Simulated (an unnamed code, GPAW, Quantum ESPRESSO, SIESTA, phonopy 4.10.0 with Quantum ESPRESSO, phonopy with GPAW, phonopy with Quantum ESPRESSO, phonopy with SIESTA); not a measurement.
**Ca3Ti (Pm-3m): modes at Γ in several programs**

Is this structure of Ca3Ti (Pm-3m) stable at the zone centre, and do the programs agree?

Program: Quantum ESPRESSO 7.5. Level of theory: DFT PBE, scalar-relativistic, plane waves, JTH PAW pseudopotentials (first level). Results are calculated unless marked as measured.

The structure was built from a prototype and need not be the compound's stable phase.

## 1. The starting structure

Symmetry: Pm-3m, No. 221, cubic system. Conventional cell: a = 5.165 Å, b = 5.165 Å, c = 5.165 Å, α = 90.00°, β = 90.00°, γ = 90.00°. Nearest to Ti lie 12 Ca at 3.65 Å. Nearest to Ca lie 8 Ca at 3.65 Å and 4 Ti at 3.65 Å. Farther neighbours are not listed.

## 2. A probe with smearing

A cheap run with smearing and empty bands tells whether the crystal has a gap, which sets the smearing width and the k meshes later on.

This step: DFT PBE, scalar-relativistic, plane waves, PAW; PAW set soft_1 (unnamed code).

input.yaml reads:

```yaml
crystal:
  lattice:
    - [5.16465178, 0.0, 0.0]
    - [0.0, 5.16465178, 0.0]
    - [0.0, 0.0, 5.16465178]
  atoms:
    - { symbol: Ti, position: [0.0, 0.0, 0.0] }
    - { symbol: Ca, position: [0.0, 0.5, 0.5] }
    - { symbol: Ca, position: [0.5, 0.0, 0.5] }
    - { symbol: Ca, position: [0.5, 0.5, 0.0] }
kpoints:
  mp_grid: { grid: [4, 4, 4] }
hamiltonian:
  xc: pbe
  pseudopotentials: { kind: paw, paw: { folder: soft_1 } }
scf:
  occupations: { method: gaussian, width: 0.1 }
output:
  forces: true
  stress: true
  eigenvalues: true
```

On the command line:

```
dft run input.yaml --threads 4 --pin off --max-ram 9216MiB --backend cpu --events-out ev --progress --plain --runs-dir out
```

Numbers of over 12 decimals in the logs are rounded to 6 here.

Log:

```text
Engine: dft, aarch64-unknown-linux-gnu
Pseudopotentials: kind: paw
Pseudopotential: Ti, paw, valence charge 12, recommended cutoff 420 eV (normal), soft_1/Ti.paw
Pseudopotential: Ca, paw, valence charge 10, recommended cutoff 420 eV (normal), soft_1/Ca.paw
Functional definition: PBE
  parameter kappa = 0.804
  parameter beta = 0.066725
  exchange = pbe_x(kappa = kappa, mu = beta*pi^2/3)
  correlation = pbe_c(beta = beta)
Crystal: 4 atoms, lattice volume = 137.760 Å³
Basis set: ecut = 420 eV, 2721 PW (Γ), exchange–correlation on 72×72×72 points (8 copies of the dense FFT grid, shifted against one another)
Bands: 26, of which v1, the nominal top of the filled ones, is band 21 counted from 1 (20 counted from 0)
Symmetry: 48 space group operations
Space group: Pm-3m (ITA 221), of the structure as read, at distance tolerance 5.2e-5 Å
k-points: 10 of 64
[...]
Σ components = -7948.188179   (vs F -7948.188179, Δ=0.00e0)
--- Forces (eV/Å), atoms counted from 1 ---
  atom   1  Ti     0.00000000     0.00000000     0.00000000
  atom   2  Ca     0.00000000    -0.00000000     0.00000000
  atom   3  Ca     0.00000000    -0.00000000     0.00000000
  atom   4  Ca     0.00000000     0.00000000     0.00000000
  max |Σ_I F_I| component: 1.35e-28 eV/Å
--- Stress (GPa, compression-positive) ---
       -0.704776      -0.000000       0.000000
        0.000000      -0.704776       0.000000
        0.000000      -0.000000      -0.704776
  P = ⅓ Tr σ = -0.7048 GPa (-7.048 kbar)
--- Band table (eV; the first three rows and the last of 10) ---
  k-point 0: bands = [... 17 lower, 5.3532, 5.3532, 5.3740, 6.0622, 6.0622, 6.0622, 7.5417, 7.5417, ... 1 higher]
  k-point 1: bands = [... 17 lower, 4.7640, 5.5629, 5.7026, 6.1252, 6.1252, 6.1805, 7.0752, 7.2357, ... 1 higher]
  k-point 2: bands = [... 17 lower, 3.4744, 5.8052, 6.2145, 6.2145, 6.2989, 6.3264, 6.7589, 6.9788, ... 1 higher]
  k-point 9: bands = [... 17 lower, 5.0645, 5.0645, 5.0645, 6.2189, 6.2189, 6.2189, 6.3146, 6.7557, ... 1 higher]
[key lines of the parts left out:]
SCF converged after 12 iterations
Free energy (F): -7948.188179 eV
Fermi energy:    6.152281 eV
```

Elapsed: 1 s, on 4 threads of Arm Neoverse V1, shared host; peak memory 0.38 GiB.

Worked out from the results:

| Quantity | Value |
| --- | --- |
| pressure | -0.7048 GPa |
| volume per atom | 34.44 Å³ |
| gap on the k-mesh | 0 eV |

No gap opens on this mesh, so smearing is kept; the start stands at -0.70 GPa.

## 3. Relaxing the cell, Quantum ESPRESSO PBE

A level has its own equilibrium cell, which is sought here; levels that aren't relaxed below take the first one's cell. Plane waves with JTH PAW potentials: the basis doesn't move with the atoms and converges with the cutoff.

This step: DFT PBE, scalar-relativistic, plane waves, JTH PAW pseudopotentials (Quantum ESPRESSO 7.5).

relax.py reads:

```python
import os
import numpy as np
from ase.io import read, write
from ase.calculators.espresso import Espresso, EspressoProfile
from ase.constraints import FixSymmetry
from ase.optimize import BFGS
from ase.filters import FrechetCellFilter

def calculator(label):
    return Espresso(profile=EspressoProfile(command='mpirun -n 4 pw.x -nk 4', pseudo_dir=os.path.abspath('pseudo')), directory=label,
                    pseudopotentials={'Ti': 'Ti.upf', 'Ca': 'Ca.upf'}, kpts=(8, 8, 8),
                    input_data=dict(ecutwfc=54.0, ecutrho=270.0, occupations='smearing', smearing='fd', degauss=0.00735, conv_thr=1e-10,
                                    mixing_beta=0.7, electron_maxstep=200, tprnfor=True, tstress=True, disk_io='none'))

atoms = read('POSCAR')
atoms.set_constraint(FixSymmetry(atoms, symprec=1e-3))
atoms.calc = calculator('relax')
opt = BFGS(FrechetCellFilter(atoms), trajectory='relax.traj')
if not opt.run(fmax=0.002, steps=80):
    raise RuntimeError('relaxation not converged')
print('cell', atoms.cell.cellpar().round(4), 'volume per atom', round(atoms.get_volume() / len(atoms), 4))
```

POSCAR reads:

```
Ti Ca
 1.0000000000000000
     5.1646517799999998    0.0000000000000000    0.0000000000000000
     0.0000000000000000    5.1646517799999998    0.0000000000000000
     0.0000000000000000    0.0000000000000000    5.1646517799999998
 Ti  Ca 
   1   3
Direct
  0.0000000000000000  0.0000000000000000  0.0000000000000000
  0.0000000000000000  0.4999999999999999  0.4999999999999999
  0.4999999999999999  0.0000000000000000  0.4999999999999999
  0.4999999999999999  0.4999999999999999  0.0000000000000000
```

On the command line:

```
python relax.py
```

Log:

```text
[clock times left out]
Step          Energy          fmax
BFGS:    0    -7947.452216        0.130248
BFGS:    1    -7947.452840        0.123309
BFGS:    2    -7947.457695        0.000277
cell [ 5.1198  5.1198  5.1198 90.     90.     90.    ] volume per atom 33.5496
```

Hardware: 4 MPI ranks.

Step by step:

```tsv
step	energy less that of the first step (eV)	volume (Å³)
1	0.0000	137.76
2	-0.0006	137.57
3	-0.0055	134.20
```

```tsv
conventional cell, symmetrised	before	after	change
a (Å)	5.165	5.120	-0.9 %
b (Å)	5.165	5.120	-0.9 %
c (Å)	5.165	5.120	-0.9 %
volume (Å³/atom)	34.44	33.55	-2.6 %
```

The relaxed structure:

```xyz
4
Lattice="5.1198 0.0000 0.0000 0.0000 5.1198 0.0000 0.0000 0.0000 5.1198" Properties=species:S:1:pos:R:3 pbc="T T T"
Ti    0.0000    0.0000    0.0000
Ca    0.0000    2.5599    2.5599
Ca    2.5599    0.0000    2.5599
Ca    2.5599    2.5599    0.0000
```

Worked out from the results:

- volume per atom: 33.55 Å³

The cutoff is raised for this step, since the stress converges more slowly than the forces and a low one would shrink the cell.

## 4. Forces on displaced atoms, Quantum ESPRESSO PBE (own cell)

At the zone centre all cells move alike, so single atoms of the unit cell are moved, by 0.03 Å along the few directions that symmetry leaves unlike.

forces.py reads:

```python
import os
import numpy as np
from ase.io import read, write
from ase.calculators.espresso import Espresso, EspressoProfile
from glob import glob

def calculator(label):
    return Espresso(profile=EspressoProfile(command='mpirun -n 4 pw.x -nk 4', pseudo_dir=os.path.abspath('pseudo')), directory=label,
                    pseudopotentials={'Ti': 'Ti.upf', 'Ca': 'Ca.upf'}, kpts=(8, 8, 8),
                    input_data=dict(ecutwfc=40.0, ecutrho=200.0, occupations='smearing', smearing='fd', degauss=0.00735, conv_thr=1e-10,
                                    mixing_beta=0.7, electron_maxstep=200, tprnfor=True, tstress=False, disk_io='none'))

forces = []
for name in sorted(glob('POSCAR-*')):
    atoms = read(name, format='vasp')
    atoms.calc = calculator(name.replace('POSCAR', 'disp'))
    forces.append(atoms.get_forces())
    print(name, 'energy', round(atoms.get_potential_energy(), 6), 'eV  largest force', round(float(abs(forces[-1]).max()), 5), 'eV/A', flush=True)
np.save('forces.npy', np.array(forces))
```

POSCAR reads:

```
Ti Ca
 1.0000000000000000
     5.1197540000000004    0.0000000000000000    0.0000000000000000
     0.0000000000000000    5.1197540000000004    0.0000000000000000
     0.0000000000000000    0.0000000000000000    5.1197540000000004
 Ti  Ca 
   1   3
Direct
  0.0000000000000000  0.0000000000000000  0.0000000000000000
  0.0000000000000000  0.5000000000000000  0.5000000000000000
  0.5000000000000000  0.0000000000000000  0.5000000000000000
  0.5000000000000000  0.5000000000000000  0.0000000000000000
```

displace.py reads:

```python
import phonopy
from phonopy.interface.calculator import read_crystal_structure, write_supercells_with_displacements

cell, info = read_crystal_structure('POSCAR', interface_mode='vasp')
ph = phonopy.Phonopy(cell, supercell_matrix=[1, 1, 1], primitive_matrix='P')
ph.generate_displacements(distance=0.03)
write_supercells_with_displacements('vasp', ph.supercell, ph.supercells_with_displacements)
ph.save('phonopy_disp.yaml')
print(len(ph.supercells_with_displacements), 'displaced supercells of', len(ph.supercell), 'atoms')
```

On the command line:

```
python displace.py
python forces.py
```

Log:

```text
POSCAR-001 energy -7947.449627 eV  largest force 0.06123 eV/A
POSCAR-002 energy -7947.44907 eV  largest force 0.08363 eV/A
```

Hardware: 4 MPI ranks.

The largest force components lie between 0.061 and 0.084 eV/Å. The forces are taken at 40 Ry, well under the cutoff of the relaxation, so they carry a larger basis error.

## 5. From forces to phonons, Quantum ESPRESSO PBE (own cell)

Forces over shifts give the constants, symmetry fills in the rest, and the drift of the forces is removed so that the acoustic modes vanish at Γ.

phonons.py reads:

```python
import numpy as np
import phonopy

ph = phonopy.load('phonopy_disp.yaml', produce_fc=False, is_nac=False)
f = np.load('forces.npy')
ph.forces = f - f.mean(axis=1, keepdims=True)
ph.produce_force_constants()
ph.symmetrize_force_constants()
ph.run_qpoints([[0, 0, 0]])
print('THz', np.round(ph.qpoints.frequencies[0], 3))
ph.set_irreps([0, 0, 0], degeneracy_tolerance=0.05)
ph.show_irreps()
```

On the command line:

```
python phonons.py
```

Log:

```text
THz [0.    0.    0.    3.81  3.81  3.81  4.106 4.106 4.106 5.904 5.904 5.904]

-------------------------------
  Irreducible representations
-------------------------------
q-point: [0. 0. 0.]
Point group: m-3m
Point group at q-point: m-3m

Original rotation matrices:

     1         2         3         4         5         6
 --------  --------  --------  --------  --------  --------
  1  0  0  -1  0  0   0 -1  0   0  1  0  -1  0  0   1  0  0
  0  1  0   0 -1  0   1  0  0  -1  0  0   0 -1  0   0  1  0
  0  0  1   0  0 -1   0  0  1   0  0 -1   0  0  1   0  0 -1

     7         8         9        10        11        12
 --------  --------  --------  --------  --------  --------
  0  1  0   0 -1  0   1  0  0  -1  0  0   0 -1  0   0  1  0
 -1  0  0   1  0  0   0 -1  0   0  1  0  -1  0  0   1  0  0
  0  0  1   0  0 -1   0  0 -1   0  0  1   0  0 -1   0  0  1

    13        14        15        16        17        18
 --------  --------  --------  --------  --------  --------
 -1  0  0   1  0  0   0  1  0   0 -1  0   0  0  1   0  0 -1
  0  1  0   0 -1  0   1  0  0  -1  0  0   1  0  0  -1  0  0
  0  0 -1   0  0  1   0  0 -1   0  0  1   0  1  0   0 -1  0

    19        20        21        22        23        24
 --------  --------  --------  --------  --------  --------
  0  0  1   0  0 -1   0  0  1   0  0 -1   0  0  1   0  0 -1
  0 -1  0   0  1  0  -1  0  0   1  0  0   0  1  0   0 -1  0
  1  0  0  -1  0  0   0 -1  0   0  1  0  -1  0  0   1  0  0

    25        26        27        28        29        30
 --------  --------  --------  --------  --------  --------
  0  0 -1   0  0  1   0  0 -1   0  0  1   0  0 -1   0  0  1
  1  0  0  -1  0  0   0 -1  0   0  1  0  -1  0  0   1  0  0
  0 -1  0   0  1  0  -1  0  0   1  0  0   0  1  0   0 -1  0

    31        32        33        34        35        36
 --------  --------  --------  --------  --------  --------
  0  0 -1   0  0  1   0  1  0   0 -1  0   1  0  0  -1  0  0
[...]
37        38        39        40        41        42
 --------  --------  --------  --------  --------  --------
[...]
43        44        45        46        47        48
 --------  --------  --------  --------  --------  --------
[...]
Transformation matrix:

 1.000  0.000  0.000
 0.000  1.000  0.000
 0.000  0.000  1.000

Rotation matrices after transformation matrix:

     E         i        C4        S4       C4^2       sgh
 --------  --------  --------  --------  --------  --------
[...]
C4        S4       C4^2       sgh       C2        sgd
 --------  --------  --------  --------  --------  --------
[...]
C4^2       sgh       C2        sgd       C3        S6
 --------  --------  --------  --------  --------  --------
[...]
C2        sgd       C3        S6        C4        S4
 --------  --------  --------  --------  --------  --------
[...]
C3        S6        C2        sgd       C3        S6
 --------  --------  --------  --------  --------  --------
[...]
C4        S4        C3        S6        C4        S4
 --------  --------  --------  --------  --------  --------
[...]
0  1  0   0 -1  0   0  0  1   0  0 -1   0  0  1   0  0 -1
  1  0  0  -1  0  0   1  0  0  -1  0  0   0 -1  0   0  1  0

    C3        S6        C2        sgd       C3        S6
 --------  --------  --------  --------  --------  --------
  0 -1  0   0  1  0  -1  0  0   1  0  0   0 -1  0   0  1  0
  0  0  1   0  0 -1   0  0  1   0  0 -1   0  0 -1   0  0  1
 -1  0  0   1  0  0   0  1  0   0 -1  0   1  0  0  -1  0  0

    C2        sgd       C3        S6        C4        S4
 --------  --------  --------  --------  --------  --------
 -1  0  0   1  0  0   0  1  0   0 -1  0   1  0  0  -1  0  0
  0  0 -1   0  0  1   0  0 -1   0  0  1   0  0 -1   0  0  1
  0 -1  0   0  1  0  -1  0  0   1  0  0   0  1  0   0 -1  0

Character table:

  1 (  -0.000): T1u
    ( 3,   0.0) ( 3, 180.0) ( 1,   0.0) ( 1, 180.0) ( 1, 180.0) ( 1,   0.0)
    ( 1,   0.0) ( 1, 180.0) ( 1, 180.0) ( 1,   0.0) ( 1, 180.0) ( 1,   0.0)
    ( 1, 180.0) ( 1,   0.0) ( 1, 180.0) ( 1,   0.0) ( 0,   0.0) ( 0,   0.0)
    ( 1, 180.0) ( 1,   0.0) ( 0,   0.0) ( 0,   0.0) ( 1,   0.0) ( 1, 180.0)
    ( 0,   0.0) ( 0,   0.0) ( 1, 180.0) ( 1,   0.0) ( 0,   0.0) ( 0,   0.0)
    ( 1,   0.0) ( 1, 180.0) ( 0,   0.0) ( 0,   0.0) ( 1,   0.0) ( 1, 180.0)
    ( 0,   0.0) ( 0,   0.0) ( 1, 180.0) ( 1,   0.0) ( 0,   0.0) ( 0,   0.0)
    ( 1, 180.0) ( 1,   0.0) ( 0,   0.0) ( 0,   0.0) ( 1,   0.0) ( 1, 180.0)

  4 (   3.810): T1u
    ( 3,   0.0) ( 3, 180.0) ( 1,   0.0) ( 1, 180.0) ( 1, 180.0) ( 1,   0.0)
    ( 1,   0.0) ( 1, 180.0) ( 1, 180.0) ( 1,   0.0) ( 1, 180.0) ( 1,   0.0)
    ( 1, 180.0) ( 1,   0.0) ( 1, 180.0) ( 1,   0.0) ( 0,   0.0) ( 0,   0.0)
    ( 1, 180.0) ( 1,   0.0) ( 0,   0.0) ( 0,   0.0) ( 1,   0.0) ( 1, 180.0)
    ( 0,   0.0) ( 0,   0.0) ( 1, 180.0) ( 1,   0.0) ( 0,   0.0) ( 0,   0.0)
    ( 1,   0.0) ( 1, 180.0) ( 0,   0.0) ( 0,   0.0) ( 1,   0.0) ( 1, 180.0)
    ( 0,   0.0) ( 0,   0.0) ( 1, 180.0) ( 1,   0.0) ( 0,   0.0) ( 0,   0.0)
    ( 1, 180.0) ( 1,   0.0) ( 0,   0.0) ( 0,   0.0) ( 1,   0.0) ( 1, 180.0)

  7 (   4.106): T2u
[...]
10 (   5.904): T1u
    ( 3,   0.0) ( 3, 180.0) ( 1,   0.0) ( 1, 180.0) ( 1, 180.0) ( 1,   0.0)
    ( 1,   0.0) ( 1, 180.0) ( 1, 180.0) ( 1,   0.0) ( 1, 180.0) ( 1,   0.0)
    ( 1, 180.0) ( 1,   0.0) ( 1, 180.0) ( 1,   0.0) ( 0,   0.0) ( 0,   0.0)
    ( 1, 180.0) ( 1,   0.0) ( 0,   0.0) ( 0,   0.0) ( 1,   0.0) ( 1, 180.0)
    ( 0,   0.0) ( 0,   0.0) ( 1, 180.0) ( 1,   0.0) ( 0,   0.0) ( 0,   0.0)
    ( 1,   0.0) ( 1, 180.0) ( 0,   0.0) ( 0,   0.0) ( 1,   0.0) ( 1, 180.0)
    ( 0,   0.0) ( 0,   0.0) ( 1, 180.0) ( 1,   0.0) ( 0,   0.0) ( 0,   0.0)
    ( 1, 180.0) ( 1,   0.0) ( 0,   0.0) ( 0,   0.0) ( 1,   0.0) ( 1, 180.0)
```

Numbers from this step:

* highest optical zone-centre mode (no LO-TO term): 196.9 cm⁻¹
* lowest optical zone-centre mode: 127.1 cm⁻¹

No LO-TO term; unit eigenvectors of the mass-weighted matrix. Modes at Γ, with each element's share of the kinetic energy:

```tsv
mode	frequency (cm⁻¹)	symmetry	Ti %	Ca %
1	0.0	T1u	28	72
2	0.0	T1u	28	72
3	0.0	T1u	28	72
4	127.1	T1u	71	29
5	127.1	T1u	71	29
6	127.1	T1u	71	29
7	137.0	T2u	0	100
8	137.0	T2u	0	100
9	137.0	T2u	0	100
10	196.9	T1u	0	100
11	196.9	T1u	0	100
12	196.9	T1u	0	100
```

Displacements in mode 4 (127.1 cm⁻¹), the largest set to 1:
```
Ti1  1.00  0.00  0.00
Ca2 -0.45  0.00  0.00
Ca3 -0.37  0.00  0.00
Ca4 -0.37  0.00  0.00
```

Displacements in mode 11 (196.9 cm⁻¹), the largest set to 1:
```
Ti1  0.05  0.00  0.00
Ca2  1.00  0.00  0.00
Ca3 -0.53  0.00  0.00
Ca4 -0.53  0.00  0.00
```

The lowest optical mode at Γ lies at 127 cm⁻¹.

## 6. The level's own cell, GPAW PBE

A level has its own equilibrium cell, which is sought here; levels that aren't relaxed below take the first one's cell. Plane waves don't move with the atoms and converge with the cutoff; the PAW setups add fixed atomic parts.

This step: DFT PBE, scalar-relativistic, plane waves, GPAW PAW setups (GPAW 26.7.0).

relax.py reads:

```python
import os
import numpy as np
from ase.io import read, write
from gpaw import GPAW, PW, FermiDirac
from ase.constraints import FixSymmetry
from ase.optimize import BFGS
from ase.filters import FrechetCellFilter

def calculator(label):
    return GPAW(mode=PW(650), xc='PBE', kpts={'size': (8, 8, 8), 'gamma': True}, occupations=FermiDirac(0.1),
                convergence={'forces': 1e-4, 'density': 1e-7}, maxiter=200, txt=label + '.txt')

atoms = read('POSCAR')
atoms.set_constraint(FixSymmetry(atoms, symprec=1e-3))
atoms.calc = calculator('relax')
opt = BFGS(FrechetCellFilter(atoms), trajectory='relax.traj')
if not opt.run(fmax=0.002, steps=80):
    raise RuntimeError('relaxation not converged')
print('cell', atoms.cell.cellpar().round(4), 'volume per atom', round(atoms.get_volume() / len(atoms), 4))
```

POSCAR is that of step 4.

On the command line:

```
mpirun -n 4 gpaw python relax.py
```

Log:

```text
[clock times left out]
Step          Energy          fmax
BFGS:    0      -10.883339        0.012732
BFGS:    1      -10.883414        0.012045
BFGS:    2      -10.883752        0.000284
cell [ 5.1241  5.1241  5.1241 90.     90.     90.    ] volume per atom 33.6345
cell [ 5.1241  5.1241  5.1241 90.     90.     90.    ] volume per atom 33.6345
cell [ 5.1241  5.1241  5.1241 90.     90.     90.    ] volume per atom 33.6345
cell [ 5.1241  5.1241  5.1241 90.     90.     90.    ] volume per atom 33.6345
```

Little changed from the start: no atom moved by 0.005 Å and no cell edge by 0.1 %.

Numbers from this step:

- volume per atom: 33.63 Å³

Its volume is 0.3 % above that of the first level. The cutoff is raised for this step, since the stress converges more slowly than the forces and a low one would shrink the cell.

## 7. Displaced cells, GPAW PBE (own cell)

forces.py reads:

```python
import os
import numpy as np
from ase.io import read, write
from gpaw import GPAW, PW, FermiDirac
from glob import glob
from ase.parallel import parprint, world

def calculator(label):
    return GPAW(mode=PW(600), xc='PBE', kpts={'size': (8, 8, 8), 'gamma': True}, occupations=FermiDirac(0.1),
                convergence={'forces': 1e-4, 'density': 1e-7}, maxiter=200, txt=label + '.txt')

forces = []
for name in sorted(glob('POSCAR-*')):
    atoms = read(name, format='vasp')
    atoms.calc = calculator(name.replace('POSCAR', 'disp'))
    forces.append(atoms.get_forces())
    parprint(name, 'energy', round(atoms.get_potential_energy(), 6), 'eV  largest force', round(float(abs(forces[-1]).max()), 5), 'eV/A', flush=True)
if world.rank == 0:
    np.save('forces.npy', np.array(forces))
```

POSCAR reads:

```
Ti Ca
 1.0000000000000000
     5.1240714000000009    0.0000000000000000    0.0000000000000000
     0.0000000000000000    5.1240714000000009    0.0000000000000000
     0.0000000000000000    0.0000000000000000    5.1240714000000009
 Ti  Ca 
   1   3
Direct
  0.0000000000000000  0.0000000000000000  0.0000000000000000
  0.0000000000000000  0.5000000000000000  0.5000000000000000
  0.5000000000000000  0.0000000000000000  0.5000000000000000
  0.5000000000000000  0.5000000000000000  0.0000000000000000
```

displace.py is that of step 4.

On the command line:

```
python displace.py
mpirun -n 4 gpaw python forces.py
```

Log:

```text
POSCAR-001 energy -10.686804 eV  largest force 0.06138 eV/A
POSCAR-002 energy -10.686243 eV  largest force 0.08384 eV/A
```

Hardware: 4 MPI ranks.

Worked out from the results:

```
net force left over, by displaced cell : 6.00e-5, 0 eV/Å
```

The largest force components lie between 0.061 and 0.084 eV/Å.

[end of part 1 of 2]

[Host names and launcher messages were left out of these logs when they were recorded.]

[Logs are printed without paths, hosts, clocks, repeated set-up lines and the standing remarks that a program may print on its own settings, such as how far it seeks lower states.]

[Hosts, paths, dates, database ids (printed as entryN), source tags and the programs' standing remarks are cut or masked in the printed files.]
